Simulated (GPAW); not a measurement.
# 1T-NiCl2 monolayer: work function by functional and basis, part 2 of 2

Wanted: work functions and dipole of 1T-NiCl2 monolayer, with the cost of each level. Where a layer proves gapped, the work function hangs on where the smearing puts the Fermi level, and the band edges take its place.

GPAW 26.7.0; GPAW, PAW setups; layer in a repeated cell with vacuum, relaxation of atoms and in-plane cell (the session's first sound run).

So far, upper work function (eV): step 3 (plane waves, PBE) 6.03; step 4 (GPAW, PAW setups) 6.47; step 5 (RPBE) 5.94; step 6 (revPBE) 5.93; step 7 (LDA) 6.28.

### Step 8. OptPBE vdW: xc = "optPBE-vdW"

Level of this step: GPAW, PAW setups; slab in vacuum (GPAW).

The same geometry under optPBE-vdW, to see how far the functional moves the levels against the vacuum (the van der Waals functionals take revPBE setups).

Input file run.py:

```python
import json
import numpy as np
from ase import Atoms
from gpaw import GPAW, PW

slab = Atoms(
    ['Cl', 'Ni', 'Cl'],
    positions=[
        [1.74914, 1.00986, 9.00000],
        [-0.00000, -0.00000, 10.31107],
        [0.00000, 2.01974, 11.62214]],
    cell=[[3.49828, 0.0, 0.0], [-1.74914, 3.0296, 0.0], [0.0, 0.0, 20.6221]],
    pbc=[True, True, False],
    magmoms=[0.0, 2.0, 0.0])

slab.calc = GPAW(mode=PW(400), xc='optPBE-vdW', kpts={'size': (9, 9, 1), 'gamma': True},
                 occupations={'name': 'fermi-dirac', 'width': 0.05}, nbands='160%',
                 convergence={'density': 1e-05}, maxiter=200,
                 poissonsolver={'dipolelayer': 'xy'},
                 symmetry={'tolerance': 1e-3}, txt='slab.txt')
result = {}
energy = slab.get_potential_energy()
fermi = slab.calc.get_fermi_level()
v = slab.calc.get_electrostatic_potential().mean((0, 1)) - fermi
n = slab.calc.get_pseudo_density().mean((0, 1))
L = slab.cell[2, 2]
z = np.arange(len(v)) * L / len(v)
low, high = slab.positions[:, 2].min(), slab.positions[:, 2].max()
below, above = np.interp([low - 6.8, high + 6.8], z, v)
slopes = [np.interp(x, z, np.gradient(v, z)) for x in (low - 6.8, high + 6.8)]
eps = np.array([[slab.calc.get_eigenvalues(k, s) for k in range(len(slab.calc.get_ibz_k_points()))]
                for s in range(slab.calc.get_number_of_spins())]) - fermi
top, bottom = eps[eps < 0].max(), eps[eps > 0].min()
dipole = slab.get_dipole_moment()[2]
print(f'energy {energy:.4f} eV, Fermi level {fermi:.4f} eV, dipole {dipole:.5f} e A')
print(f'potential 6.8 A off the faces, from the Fermi level: lower {below:.4f} eV, upper {above:.4f} eV')
print(f'slope of the potential there: lower {slopes[0]:.5f}, upper {slopes[1]:.5f} eV/A')
print(f'nearest levels on the mesh: {top:.4f} and {bottom:.4f} eV')
print('magnetic moment', round(slab.get_magnetic_moment(), 3))
result.update(energy=energy, fermi=fermi, dipole=dipole, below=below, above=above, slopes=slopes, edges=[top, bottom],
              z=z.tolist(), v=v.tolist(), n=n.tolist(), positions=slab.positions.tolist(),
              forces=slab.get_forces(apply_constraint=False).tolist(), moments=slab.get_magnetic_moments().tolist())
json.dump(result, open('result.json', 'w'))
```

Launch:

```console
> OMP_NUM_THREADS=1 OPENBLAS_NUM_THREADS=1 python run.py
```

What it wrote:

```text
energy -34.2913 eV, Fermi level -3.6065 eV, dipole 0.00040 e A
potential 6.8 A off the faces, from the Fermi level: lower 6.2943 eV, upper 6.2878 eV
slope of the potential there: lower -0.00001, upper 0.00001 eV/A
nearest levels on the mesh: -0.5404 and 0.6041 eV
magnetic moment 2.0
```

Elapsed: 29 s, on 1 thread of AMD EPYC 9R45 (Zen 5), shared host; peak memory 0.42 GiB.

Numbers from this step:

```
dipole along the normal                    : 4.02e-4 e·Å
levels nearest the Fermi level on the mesh : -0.5404, 0.6041 eV from the Fermi level
upper work function                        : 6.288 eV
lower work function                        : 6.294 eV
site moments                               : 0.1348, 1.478, 0.1348 μB
upper ionisation energy                    : 6.828 eV
sum of the site moments                    : 1.748 μB
```

Electrostatic potential energy of an electron (without an applied field's), less the Fermi level, planar mean against z:

z (Å), electrostatic potential energy of an electron (without an applied field's), less the Fermi level, planar mean (eV) and a bar from the least value:
```
      0.0        6.3 ##############################
      0.5        6.3 ##############################
      1.0        6.3 ##############################
      1.5        6.3 ##############################
      2.0        6.3 ##############################
      2.5        6.3 ##############################
      3.0        6.3 ##############################
      3.5        6.3 ##############################
      4.0        6.3 ##############################
      4.5        6.3 ##############################
      5.0        6.3 ##############################
      5.5        6.3 ##############################
      6.0        6.3 ##############################
      6.5        6.3 ##############################
      7.0        6.2 ##############################
      7.5        6.0 ##############################
      8.0        4.7 ############################
      8.5       -1.5 ###################
      9.0      -14.3 
      9.5       -4.9 ##############
     10.0       -5.9 ############
     10.5       -7.2 ##########
     11.0       -3.8 ###############
     11.5      -13.4 #
     12.0       -4.9 ##############
     12.5        4.0 ###########################
     13.0        5.8 #############################
     13.5        6.2 ##############################
     14.0        6.3 ##############################
     14.5        6.3 ##############################
     15.0        6.3 ##############################
     15.5        6.3 ##############################
     16.0        6.3 ##############################
     16.5        6.3 ##############################
     17.0        6.3 ##############################
     17.5        6.3 ##############################
     18.0        6.3 ##############################
     18.5        6.3 ##############################
     19.0        6.3 ##############################
     19.5        6.3 ##############################
     20.0        6.3 ##############################
     20.5        6.3 ##############################
```

The highest filled level lies 0.540 eV under the Fermi level, so the ionisation energy from the upper face is 6.288 + 0.540 = 6.828 eV, against 6.612 eV in the base run.

### Step 9. Real-space grid: mode = "fd"

A real-space grid is a second complete basis, so it checks the plane-wave result.

Edit run.py of step 8 so:

```diff
@@ -3,3 +3,3 @@
 from ase import Atoms
-from gpaw import GPAW, PW
+from gpaw import GPAW
 
@@ -15,3 +15,3 @@
 
-slab.calc = GPAW(mode=PW(400), xc='optPBE-vdW', kpts={'size': (9, 9, 1), 'gamma': True},
+slab.calc = GPAW(mode='fd', h=0.18, xc='PBE', kpts={'size': (9, 9, 1), 'gamma': True},
                  occupations={'name': 'fermi-dirac', 'width': 0.05}, nbands='160%',
```

What it wrote:

```text
energy -12.7001 eV, Fermi level -6.0391 eV, dipole 0.00037 e A
potential 6.8 A off the faces, from the Fermi level: lower 6.0423 eV, upper 6.0358 eV
slope of the potential there: lower -0.00000, upper 0.00000 eV/A
nearest levels on the mesh: -0.5778 and 0.6448 eV
magnetic moment 2.0
```

The job ended after 74 s (1 thread; peak memory 0.58 GiB).

Numbers from this step:

```
dipole along the normal                    : 3.74e-4 e·Å
levels nearest the Fermi level on the mesh : -0.5778, 0.6448 eV from the Fermi level
upper work function                        : 6.036 eV
lower work function                        : 6.042 eV
site moments                               : 0.1335, 1.488, 0.1335 μB
upper ionisation energy                    : 6.614 eV
sum of the site moments                    : 1.755 μB
```

The highest filled level lies 0.578 eV under the Fermi level, so the ionisation energy from the upper face is 6.036 + 0.578 = 6.614 eV, against 6.612 eV in the base run.

### Step 10. Atomic orbitals: mode = "lcao"

Atom-centred orbitals end a few angstrom from the surface, which tests how much the density's tail matters.

Edit run.py of step 9 so:

```diff
@@ -15,4 +15,4 @@
 
-slab.calc = GPAW(mode='fd', h=0.18, xc='PBE', kpts={'size': (9, 9, 1), 'gamma': True},
-                 occupations={'name': 'fermi-dirac', 'width': 0.05}, nbands='160%',
+slab.calc = GPAW(mode='lcao', basis='dzp', h=0.18, xc='PBE', kpts={'size': (9, 9, 1), 'gamma': True},
+                 occupations={'name': 'fermi-dirac', 'width': 0.05}, nbands='120%',
                  convergence={'density': 1e-05}, maxiter=200,
```

What it wrote:

```text
energy -11.5743 eV, Fermi level -5.8938 eV, dipole 0.00037 e A
potential 6.8 A off the faces, from the Fermi level: lower 5.8970 eV, upper 5.8905 eV
slope of the potential there: lower -0.00000, upper -0.00000 eV/A
nearest levels on the mesh: -0.6240 and 0.6901 eV
magnetic moment 2.0
```

Wall time 35 s (1 thread); peak memory 0.26 GiB.

Numbers from this step:

```yaml
levels_nearest_the_fermi_level_on_the_mesh: -0.6240, 0.6901 eV from the Fermi level
upper_work_function: 5.891 eV
lower_work_function: 5.897 eV
site_moments: 0.1240, 1.511, 0.1240 μB
upper_ionisation_energy: 6.514 eV
sum_of_the_site_moments: 1.759 μB
```

The highest filled level lies 0.624 eV under the Fermi level, so the ionisation energy from the upper face is 5.891 + 0.624 = 6.514 eV, against 6.612 eV in the base run.

### Step 11. The ladder

Times are for 1 thread of AMD EPYC 9R45 (Zen 5), shared host. Results by setting:

| no. | run | upper ionisation energy (eV) | time | memory (GiB) |
| --- | --- | --- | --- | --- |
| 1 | pw | 6.612 | 23 s | 0.25 |
| 2 | vdW DF2 | 7.029 | 26 s | 0.42 |
| 3 | RPBE | 6.568 | 23 s | 0.25 |
| 4 | revPBE | 6.551 | 23 s | 0.25 |
| 5 | LDA | 6.644 | 21 s | 0.24 |
| 6 | optPBE vdW | 6.828 | 29 s | 0.42 |
| 7 | fd | 6.614 | 74 s | 0.58 |
| 8 | lcao | 6.514 | 35 s | 0.26 |

### Step 12. Side by side

Results and costs are gathered.

This step: comparison of work functions, dipole and cost (GPAW 26.7.0).

Ladder, by row:

```
      step  code  work function, upper (eV)  work function, lower (eV)  dipole (e Å)  wall time (s)  peak memory (GiB)  threads
        pw  GPAW                      6.033                       6.04       4.03e-4          23.11               0.25        1
   vdW-DF2  GPAW                      6.474                      6.481       4.02e-4             26               0.42        1
      RPBE  GPAW                      5.939                      5.945       4.02e-4          23.39               0.25        1
    revPBE  GPAW                      5.934                       5.94       4.02e-4          23.12               0.25        1
       LDA  GPAW                      6.281                      6.288       4.04e-4          21.08               0.24        1
optPBE-vdW  GPAW                      6.288                      6.294       4.02e-4          29.42               0.42        1
        fd  GPAW                      6.036                      6.042       3.74e-4          74.19               0.58        1
      lcao  GPAW                      5.891                      5.897       3.74e-4          35.16               0.26        1
```

### Step 13. Outcome

| Property | Result |
| --- | --- |
| work function, upper and lower face (Fermi level placed in the gap by the smearing) | 6.033 and 6.040 eV |
| ionisation energy from the upper face (highest filled level on the mesh) | 6.61 eV |
| electron affinity from the upper face (lowest empty Kohn-Sham level on the mesh) | 5.39 eV |
| dipole along the normal | 4.0e-4 e Å |

**Reading.** With plane waves and PBE the ionisation energy from the upper face is 6.61 eV and the Kohn-Sham electron affinity 5.39 eV. The levels nearest the Fermi level on the mesh lie 1.23 eV apart, so the slab is gapped there: the smearing puts the Fermi level inside the gap, and from either face the ionisation energy is the work function plus 0.58 eV. Both are Kohn-Sham levels on the mesh, and semilocal gaps are too small, so the affinity tends to come out too large and the ionisation energy too small. Work functions of a gapped slab move with the place of the Fermi level in the gap; over the runs without a planted fault the highest filled level on the mesh lies 6.51 (lcao) to 7.03 eV (vdW-DF2) under the upper vacuum level. The small printed dipole stands for a step of -6.9 meV from the lower to the upper face, and the probes find -6.5 meV; values this small are near the numerical noise of both. One magnetic start was tried; another order may lie lower. The layer's cell and atoms come from the relaxation; spin-orbit coupling and temperature are left out.

[Logs are printed without paths, hosts, clocks, repeated set-up lines and the standing remarks that a program may print on its own settings, such as how far it seeks lower states.]

[Hosts, paths, dates, database ids (printed as entryN), source tags and the programs' standing remarks are cut or masked in the printed files.]
